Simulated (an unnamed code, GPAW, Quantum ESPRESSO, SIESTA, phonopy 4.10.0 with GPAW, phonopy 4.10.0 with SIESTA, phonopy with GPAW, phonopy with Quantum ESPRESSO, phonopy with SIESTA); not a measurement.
# LiCaCl3 (Pm-3m): frozen phonons in the unit cell, part 2 of 3

Aim: the zone-centre modes of LiCaCl3 (Pm-3m) from the forces on displaced atoms, in more than one program.

Quantum ESPRESSO 7.5; DFT LDA, plane waves, GBRV ultrasoft pseudopotentials (first level; the others are named where they enter).

So far, highest optical zone-centre mode (no LO-TO term) (cm⁻¹): step 5 (force constants by phonopy, Quantum ESPRESSO LDA (own cell)) 328.

The structure was built from a prototype and need not be the compound's stable phase.

**7. Displaced cells, GPAW LDA (own cell)**

Level of this step: DFT LDA, scalar-relativistic, plane waves, GPAW PAW setups (GPAW).

The input, forces.py:

```python
import os
import numpy as np
from ase.io import read, write
from gpaw import GPAW, PW, FermiDirac
from glob import glob
from ase.parallel import parprint, world

def calculator(label):
    return GPAW(mode=PW(650), xc='LDA', kpts={'size': (4, 4, 4), 'gamma': True}, occupations=FermiDirac(0.01),
                convergence={'forces': 1e-4, 'density': 1e-7}, maxiter=200, txt=label + '.txt')

forces = []
for name in sorted(glob('POSCAR-*')):
    atoms = read(name, format='vasp')
    atoms.calc = calculator(name.replace('POSCAR', 'disp'))
    forces.append(atoms.get_forces())
    parprint(name, 'energy', round(atoms.get_potential_energy(), 6), 'eV  largest force', round(float(abs(forces[-1]).max()), 5), 'eV/A', flush=True)
if world.rank == 0:
    np.save('forces.npy', np.array(forces))
```

The input, POSCAR:

```
Li Ca Cl
 1.0000000000000000
     5.1932950000000009    0.0000000000000000    0.0000000000000000
     0.0000000000000000    5.1932950000000009    0.0000000000000000
     0.0000000000000000    0.0000000000000000    5.1932950000000009
 Li  Ca  Cl 
   1   1   3
Direct
  0.0000000000000000  0.0000000000000000  0.0000000000000000
  0.5000000000000000  0.5000000000000000  0.5000000000000000
  0.5000000000000000  0.5000000000000000  0.0000000000000000
  0.5000000000000000  0.0000000000000000  0.5000000000000000
  0.0000000000000000  0.5000000000000000  0.5000000000000000
```

The input, displace.py:

```python
import phonopy
from phonopy.interface.calculator import read_crystal_structure, write_supercells_with_displacements

cell, info = read_crystal_structure('POSCAR', interface_mode='vasp')
ph = phonopy.Phonopy(cell, supercell_matrix=[1, 1, 1], primitive_matrix='P')
ph.generate_displacements(distance=0.01)
write_supercells_with_displacements('vasp', ph.supercell, ph.supercells_with_displacements)
ph.save('phonopy_disp.yaml')
print(len(ph.supercells_with_displacements), 'displaced supercells of', len(ph.supercell), 'atoms')
```

Run with:

```bash
> python displace.py
> mpirun -n 4 gpaw python forces.py
```

The program printed:

```text
POSCAR-001 energy -20.508205 eV  largest force 0.00747 eV/A
POSCAR-002 energy -20.507831 eV  largest force 0.06919 eV/A
POSCAR-003 energy -20.507953 eV  largest force 0.06126 eV/A
```

Worked out from the results:

- net force left over, by displaced cell: 0, 0, 0 eV/Å

The largest force components lie between 0.0075 and 0.069 eV/Å. The forces are taken at 650 eV, well under the cutoff of the relaxation, so they carry a larger basis error.

**8. Force constants by phonopy, GPAW LDA (own cell)**

The input, phonons.py:

```python
import numpy as np
import phonopy

ph = phonopy.load('phonopy_disp.yaml', produce_fc=False, is_nac=False)
f = np.load('forces.npy')
ph.forces = f - f.mean(axis=1, keepdims=True)
ph.produce_force_constants()
ph.symmetrize_force_constants()
ph.run_qpoints([[0, 0, 0]])
print('THz', np.round(ph.qpoints.frequencies[0], 3))
ph.set_irreps([0, 0, 0], degeneracy_tolerance=0.05)
ph.show_irreps()
```

Run with:

```bash
> python phonons.py
```

The program printed:

```text
THz [-5.517 -5.517 -5.517 -1.461 -1.461 -1.461  0.     0.     0.     3.032
  3.032  3.032  9.837  9.837  9.837]

-------------------------------
  Irreducible representations
-------------------------------
q-point: [0. 0. 0.]
Point group: m-3m
Point group at q-point: m-3m

Original rotation matrices:

     1         2         3         4         5         6
 --------  --------  --------  --------  --------  --------
  1  0  0  -1  0  0   0 -1  0   0  1  0  -1  0  0   1  0  0
  0  1  0   0 -1  0   1  0  0  -1  0  0   0 -1  0   0  1  0
  0  0  1   0  0 -1   0  0  1   0  0 -1   0  0  1   0  0 -1

     7         8         9        10        11        12
 --------  --------  --------  --------  --------  --------
  0  1  0   0 -1  0   1  0  0  -1  0  0   0 -1  0   0  1  0
 -1  0  0   1  0  0   0 -1  0   0  1  0  -1  0  0   1  0  0
  0  0  1   0  0 -1   0  0 -1   0  0  1   0  0 -1   0  0  1

    13        14        15        16        17        18
 --------  --------  --------  --------  --------  --------
 -1  0  0   1  0  0   0  1  0   0 -1  0   0  0  1   0  0 -1
  0  1  0   0 -1  0   1  0  0  -1  0  0   1  0  0  -1  0  0
  0  0 -1   0  0  1   0  0 -1   0  0  1   0  1  0   0 -1  0

    19        20        21        22        23        24
 --------  --------  --------  --------  --------  --------
  0  0  1   0  0 -1   0  0  1   0  0 -1   0  0  1   0  0 -1
  0 -1  0   0  1  0  -1  0  0   1  0  0   0  1  0   0 -1  0
  1  0  0  -1  0  0   0 -1  0   0  1  0  -1  0  0   1  0  0

    25        26        27        28        29        30
 --------  --------  --------  --------  --------  --------
  0  0 -1   0  0  1   0  0 -1   0  0  1   0  0 -1   0  0  1
  1  0  0  -1  0  0   0 -1  0   0  1  0  -1  0  0   1  0  0
  0 -1  0   0  1  0  -1  0  0   1  0  0   0  1  0   0 -1  0

    31        32        33        34        35        36
 --------  --------  --------  --------  --------  --------
  0  0 -1   0  0  1   0  1  0   0 -1  0   1  0  0  -1  0  0
[...]
37        38        39        40        41        42
 --------  --------  --------  --------  --------  --------
[...]
43        44        45        46        47        48
 --------  --------  --------  --------  --------  --------
[...]
Transformation matrix:

 1.000  0.000  0.000
 0.000  1.000  0.000
 0.000  0.000  1.000

Rotation matrices after transformation matrix:

     E         i        C4        S4       C4^2       sgh
 --------  --------  --------  --------  --------  --------
[...]
C4        S4       C4^2       sgh       C2        sgd
 --------  --------  --------  --------  --------  --------
[...]
C4^2       sgh       C2        sgd       C3        S6
 --------  --------  --------  --------  --------  --------
[...]
C2        sgd       C3        S6        C4        S4
 --------  --------  --------  --------  --------  --------
[...]
C3        S6        C2        sgd       C3        S6
 --------  --------  --------  --------  --------  --------
[...]
C4        S4        C3        S6        C4        S4
 --------  --------  --------  --------  --------  --------
[...]
0  1  0   0 -1  0   0  0  1   0  0 -1   0  0  1   0  0 -1
  1  0  0  -1  0  0   1  0  0  -1  0  0   0 -1  0   0  1  0

    C3        S6        C2        sgd       C3        S6
 --------  --------  --------  --------  --------  --------
  0 -1  0   0  1  0  -1  0  0   1  0  0   0 -1  0   0  1  0
  0  0  1   0  0 -1   0  0  1   0  0 -1   0  0 -1   0  0  1
 -1  0  0   1  0  0   0  1  0   0 -1  0   1  0  0  -1  0  0

    C2        sgd       C3        S6        C4        S4
 --------  --------  --------  --------  --------  --------
 -1  0  0   1  0  0   0  1  0   0 -1  0   1  0  0  -1  0  0
  0  0 -1   0  0  1   0  0 -1   0  0  1   0  0 -1   0  0  1
  0 -1  0   0  1  0  -1  0  0   1  0  0   0  1  0   0 -1  0

Character table:

  1 (  -5.517): T1u
    ( 3,   0.0) ( 3, 180.0) ( 1,   0.0) ( 1, 180.0) ( 1, 180.0) ( 1,   0.0)
    ( 1,   0.0) ( 1, 180.0) ( 1, 180.0) ( 1,   0.0) ( 1, 180.0) ( 1,   0.0)
    ( 1, 180.0) ( 1,   0.0) ( 1, 180.0) ( 1,   0.0) ( 0,   0.0) ( 0,   0.0)
    ( 1, 180.0) ( 1,   0.0) ( 0,   0.0) ( 0,   0.0) ( 1,   0.0) ( 1, 180.0)
    ( 0,   0.0) ( 0,   0.0) ( 1, 180.0) ( 1,   0.0) ( 0,   0.0) ( 0,   0.0)
    ( 1,   0.0) ( 1, 180.0) ( 0,   0.0) ( 0,   0.0) ( 1,   0.0) ( 1, 180.0)
    ( 0,   0.0) ( 0,   0.0) ( 1, 180.0) ( 1,   0.0) ( 0,   0.0) ( 0,   0.0)
    ( 1, 180.0) ( 1,   0.0) ( 0,   0.0) ( 0,   0.0) ( 1,   0.0) ( 1, 180.0)

  4 (  -1.461): T2u
    ( 3,   0.0) ( 3, 180.0) ( 1, 180.0) ( 1,   0.0) ( 1, 180.0) ( 1,   0.0)
    ( 1, 180.0) ( 1,   0.0) ( 1, 180.0) ( 1,   0.0) ( 1,   0.0) ( 1, 180.0)
    ( 1, 180.0) ( 1,   0.0) ( 1,   0.0) ( 1, 180.0) ( 0,   0.0) ( 0,   0.0)
    ( 1,   0.0) ( 1, 180.0) ( 0,   0.0) ( 0,   0.0) ( 1, 180.0) ( 1,   0.0)
    ( 0,   0.0) ( 0,   0.0) ( 1,   0.0) ( 1, 180.0) ( 0,   0.0) ( 0,   0.0)
    ( 1, 180.0) ( 1,   0.0) ( 0,   0.0) ( 0,   0.0) ( 1, 180.0) ( 1,   0.0)
    ( 0,   0.0) ( 0,   0.0) ( 1,   0.0) ( 1, 180.0) ( 0,   0.0) ( 0,   0.0)
    ( 1,   0.0) ( 1, 180.0) ( 0,   0.0) ( 0,   0.0) ( 1, 180.0) ( 1,   0.0)

  7 (  -0.000): T1u
[...]
10 (   3.032): T1u
[...]
13 (   9.837): T1u
    ( 3,   0.0) ( 3, 180.0) ( 1,   0.0) ( 1, 180.0) ( 1, 180.0) ( 1,   0.0)
    ( 1,   0.0) ( 1, 180.0) ( 1, 180.0) ( 1,   0.0) ( 1, 180.0) ( 1,   0.0)
    ( 1, 180.0) ( 1,   0.0) ( 1, 180.0) ( 1,   0.0) ( 0,   0.0) ( 0,   0.0)
    ( 1, 180.0) ( 1,   0.0) ( 0,   0.0) ( 0,   0.0) ( 1,   0.0) ( 1, 180.0)
    ( 0,   0.0) ( 0,   0.0) ( 1, 180.0) ( 1,   0.0) ( 0,   0.0) ( 0,   0.0)
    ( 1,   0.0) ( 1, 180.0) ( 0,   0.0) ( 0,   0.0) ( 1,   0.0) ( 1, 180.0)
    ( 0,   0.0) ( 0,   0.0) ( 1, 180.0) ( 1,   0.0) ( 0,   0.0) ( 0,   0.0)
    ( 1, 180.0) ( 1,   0.0) ( 0,   0.0) ( 0,   0.0) ( 1,   0.0) ( 1, 180.0)
```

Numbers from this step:

- highest optical zone-centre mode (no LO-TO term): 328.1 cm⁻¹
- lowest optical zone-centre mode: -184.0 cm⁻¹

No LO-TO term; unit eigenvectors of the mass-weighted matrix. Modes at Γ, with each element's share of the kinetic energy (negative means imaginary):

```
mode  frequency (cm⁻¹)  symmetry  Li %  Ca %  Cl %
   1            -184.0       T1u    89     0    11
   2            -184.0       T1u    89     0    11
   3            -184.0       T1u    89     0    11
   4             -48.7       T2u     0     0   100
   5             -48.7       T2u     0     0   100
   6             -48.7       T2u     0     0   100
   7               0.0       T1u     5    26    69
   8               0.0       T1u     5    26    69
   9               0.0       T1u     5    26    69
  10             101.2       T1u     7    34    59
  11             101.2       T1u     7    34    59
  12             101.2       T1u     7    34    59
  13             328.1       T1u     0    39    61
  14             328.1       T1u     0    39    61
  15             328.1       T1u     0    39    61
```

The highest optical mode goes from 327.6 cm⁻¹ in the first level to 328.1 cm⁻¹, in a cell 0.6 % larger.

**9. Side by side: Quantum ESPRESSO LDA GBRV ultrasoft 45 (own cell) and GPAW LDA 650 (own cell)**

Modes are matched by rank at each shared wavevector, so modes of unlike symmetry can be paired where their order differs.

Numbers from this step:

```yaml
root_mean_square_difference: 0.35 cm⁻¹
largest_difference: 0.54 cm⁻¹
```

Mode numbers are those of the first run; the acoustic modes at Γ are left out. Frequencies side by side, by row:

```
q (reciprocal lattice)  mode  Quantum ESPRESSO LDA GBRV ultrasoft 45 (own cell) (cm⁻¹)  GPAW LDA 650 (own cell) (cm⁻¹)
                 0 0 0     1                                                    -184.5                            -184
                 0 0 0     2                                                    -184.5                            -184
                 0 0 0     3                                                    -184.5                            -184
                 0 0 0     4                                                    -48.66                          -48.74
                 0 0 0     5                                                    -48.66                          -48.74
                 0 0 0     6                                                    -48.66                          -48.74
                 0 0 0    10                                                     101.2                           101.2
                 0 0 0    11                                                     101.2                           101.2
                 0 0 0    12                                                     101.2                           101.2
                 0 0 0    13                                                     327.6                           328.1
                 0 0 0    14                                                     327.6                           328.1
                 0 0 0    15                                                     327.6                           328.1
```

The largest difference on the solved modes is 0.54 cm⁻¹, 0.16 % of the first level's highest frequency.

**10. Forces on displaced atoms, SIESTA LDA SZP**

Strictly confined atomic orbitals (SZP) keep the basis small; forces then carry an error of the basis and a ripple from the real-space grid.

This step: DFT LDA, numerical atomic orbitals (SZP), PseudoDojo norm-conserving pseudopotentials converted to PSML (SIESTA 5.4.2).

The input, forces.py:

```python
import os
import numpy as np
from ase.io import read, write
from ase.units import Rydberg
from ase.calculators.siesta import Siesta
from ase.calculators.siesta.parameters import Species
from glob import glob

def calculator(label):
    return Siesta(label='siesta', directory=label, command='mpirun -n 4 siesta < PREFIX.fdf > PREFIX.out', xc='PW92', basis_set='SZP',
                  energy_shift=0.002 * Rydberg, mesh_cutoff=800 * Rydberg, spin='non-polarized', pseudo_path=os.path.abspath('pseudo'), symlink_pseudos=True,
                  species=[Species(symbol=e, basis_set='SZP', pseudopotential=e + '.psml') for e in ['Li', 'Ca', 'Cl']],
                  fdf_arguments={'kgrid.MonkhorstPack': ['4 0 0 0.0', '0 4 0 0.0', '0 0 4 0.0'], 'SCF.DM.Tolerance': 1e-6, 'MaxSCFIterations': 200, 'SCF.MustConverge': True,
                                 'ElectronicTemperature': '0.01 eV', 'SCF.Mixer.Weight': 0.2, 'SCF.Mixer.History': 8, 'Diag.ParallelOverK': True, 'PAO.Polarization.NonPerturbative': True,
                                 'Grid.CellSampling': ['0.5 0.5 0.0', '0.5 0.0 0.5', '0.0 0.5 0.5']})

forces = []
for name in sorted(glob('POSCAR-*')):
    atoms = read(name, format='vasp')
    atoms.calc = calculator(name.replace('POSCAR', 'disp'))
    forces.append(atoms.get_forces())
    print(name, 'energy', round(atoms.get_potential_energy(), 6), 'eV  largest force', round(float(abs(forces[-1]).max()), 5), 'eV/A', flush=True)
np.save('forces.npy', np.array(forces))
```

The input, POSCAR:

```
Li Ca Cl
 1.0000000000000000
     5.1833293999999981    0.0000000000000000    0.0000000000000000
     0.0000000000000000    5.1833293999999981    0.0000000000000000
     0.0000000000000000    0.0000000000000000    5.1833293999999981
 Li  Ca  Cl 
   1   1   3
Direct
  0.0000000000000000  0.0000000000000000  0.0000000000000000
  0.5000000000000000  0.5000000000000000  0.5000000000000000
  0.5000000000000000  0.5000000000000000  0.0000000000000000
  0.5000000000000000  0.0000000000000000  0.5000000000000000
  0.0000000000000000  0.5000000000000000  0.5000000000000000
```

displace.py is that of step 7.

Run with:

```bash
> python displace.py
> python forces.py
```

The program printed:

```text
POSCAR-001 energy -2590.914659 eV  largest force 0.00808 eV/A
POSCAR-002 energy -2590.914046 eV  largest force 0.12895 eV/A
POSCAR-003 energy -2590.914273 eV  largest force 0.10378 eV/A
```

Worked out from the results:

| Quantity | Value |
| --- | --- |
| net force left over, by displaced cell | 0, 4.00e-5, 5.00e-5 eV/Å |

The largest force components lie between 0.0081 and 0.13 eV/Å.

**11. Force constants by phonopy, SIESTA LDA SZP**

phonons.py is that of step 8.

Run with:

```bash
> python phonons.py
```

The program printed:

```text
THz [-5.925 -5.925 -5.925 -2.72  -2.72  -2.72  -0.    -0.     0.     1.371
  1.371  1.371 13.085 13.085 13.085]

-------------------------------
  Irreducible representations
-------------------------------
q-point: [0. 0. 0.]
Point group: m-3m
Point group at q-point: m-3m

Original rotation matrices:

     1         2         3         4         5         6
 --------  --------  --------  --------  --------  --------
  1  0  0  -1  0  0   0 -1  0   0  1  0  -1  0  0   1  0  0
  0  1  0   0 -1  0   1  0  0  -1  0  0   0 -1  0   0  1  0
  0  0  1   0  0 -1   0  0  1   0  0 -1   0  0  1   0  0 -1

     7         8         9        10        11        12
 --------  --------  --------  --------  --------  --------
[...]
13        14        15        16        17        18
 --------  --------  --------  --------  --------  --------
[...]
37        38        39        40        41        42
[...]
43        44        45        46        47        48
[...]
Transformation matrix:

 1.000  0.000  0.000
 0.000  1.000  0.000
[...]
C2        sgd       C3        S6        C4        S4
[...]
C3        S6        C2        sgd       C3        S6
[...]
C4        S4        C3        S6        C4        S4
[...]
C3        S6        C2        sgd       C3        S6
 --------  --------  --------  --------  --------  --------
[...]
C2        sgd       C3        S6        C4        S4
 --------  --------  --------  --------  --------  --------
[...]
0  0 -1   0  0  1   0  0 -1   0  0  1   0  0 -1   0  0  1
  0 -1  0   0  1  0  -1  0  0   1  0  0   0  1  0   0 -1  0

Character table:

  1 (  -5.925): T1u
    ( 3,   0.0) ( 3, 180.0) ( 1,   0.0) ( 1, 180.0) ( 1, 180.0) ( 1,   0.0)
    ( 1,   0.0) ( 1, 180.0) ( 1, 180.0) ( 1,   0.0) ( 1, 180.0) ( 1,   0.0)
    ( 1, 180.0) ( 1,   0.0) ( 1, 180.0) ( 1,   0.0) ( 0,   0.0) ( 0,   0.0)
[...]
4 (  -2.720): T2u
[...]
7 (  -0.000): T1u
[...]
10 (   1.371): T1u
[...]
13 (  13.085): T1u
[...]
( 0,   0.0) ( 0,   0.0) ( 1, 180.0) ( 1,   0.0) ( 0,   0.0) ( 0,   0.0)
    ( 1, 180.0) ( 1,   0.0) ( 0,   0.0) ( 0,   0.0) ( 1,   0.0) ( 1, 180.0)
```

Worked out from the results:

```yaml
highest_optical_zone_centre_mode_no_lo_to_term: 436.5 cm⁻¹
lowest_optical_zone_centre_mode: -197.6 cm⁻¹
```

No LO-TO term; unit eigenvectors of the mass-weighted matrix. Modes at Γ, with each element's share of the kinetic energy (negative means imaginary):

```
mode  frequency (cm⁻¹)  symmetry  Li %  Ca %  Cl %
   1            -197.6       T1u    82     1    17
   2            -197.6       T1u    82     1    17
   3            -197.6       T1u    82     1    17
   4             -90.7       T2u     0     0   100
   5             -90.7       T2u     0     0   100
   6             -90.7       T2u     0     0   100
   7               0.0       T1u     5    26    69
   8               0.0       T1u     5    26    69
   9               0.0       T1u     5    26    69
  10              45.7       T1u    14    32    54
  11              45.7       T1u    14    32    54
  12              45.7       T1u    14    32    54
  13             436.5       T1u     0    41    59
  14             436.5       T1u     0    41    59
  15             436.5       T1u     0    41    59
```

Displacements in mode 3 (-197.6 cm⁻¹), the largest set to 1:
```
Li1  0.00  0.15  1.00
Ca2  0.00  0.01  0.05
Cl3  0.00 -0.02  0.03
Cl4  0.00  0.00 -0.14
Cl5  0.00 -0.02 -0.14
```

Displacements in mode 14 (436.5 cm⁻¹), the largest set to 1:
```
Li1 -0.01  0.00  0.00
Ca2 -0.78  0.00  0.00
Cl3 -0.06  0.00  0.00
Cl4 -0.06  0.00  0.00
Cl5  1.00  0.00  0.00
```

The highest optical mode goes from 328 cm⁻¹ in the first level to 436 cm⁻¹ in the same cell.

**12. The two compared: Quantum ESPRESSO LDA GBRV ultrasoft 45 (own cell) and SIESTA LDA SZP**

The SIESTA run has an energy shift of 0.002 Ry.

Numbers from this step:

| Property | Result |
| --- | --- |
| root-mean-square difference | 64.96 cm⁻¹ |
| largest difference | 108.9 cm⁻¹ |

Optical modes, paired by symmetry label. Frequencies side by side, by row:

```
q (reciprocal lattice)  mode  Quantum ESPRESSO LDA GBRV ultrasoft 45 (own cell) (cm⁻¹)  SIESTA LDA SZP (cm⁻¹)
                 0 0 0     1                                                    -184.5                 -197.6
                 0 0 0     2                                                    -184.5                 -197.6
                 0 0 0     3                                                    -184.5                 -197.6
                 0 0 0     4                                                    -48.66                 -90.74
                 0 0 0     5                                                    -48.66                 -90.74
                 0 0 0     6                                                    -48.66                 -90.74
                 0 0 0    10                                                     101.2                  45.74
                 0 0 0    11                                                     101.2                  45.74
                 0 0 0    12                                                     101.2                  45.74
                 0 0 0    13                                                     327.6                  436.5
                 0 0 0    14                                                     327.6                  436.5
                 0 0 0    15                                                     327.6                  436.5
```

The largest difference on the solved modes is 108.9 cm⁻¹, 33 % of the first level's highest frequency, on a mode that goes from 328 to 436 cm⁻¹.

(Continued in part 3 of 3.)

[Host names and launcher messages were left out of these logs when they were recorded.]

[Logs are printed without paths, hosts, clocks, repeated set-up lines and the standing remarks that a program may print on its own settings, such as how far it seeks lower states.]

[Hosts, paths, dates, database ids (printed as entryN), source tags and the programs' standing remarks are cut or masked in the printed files.]
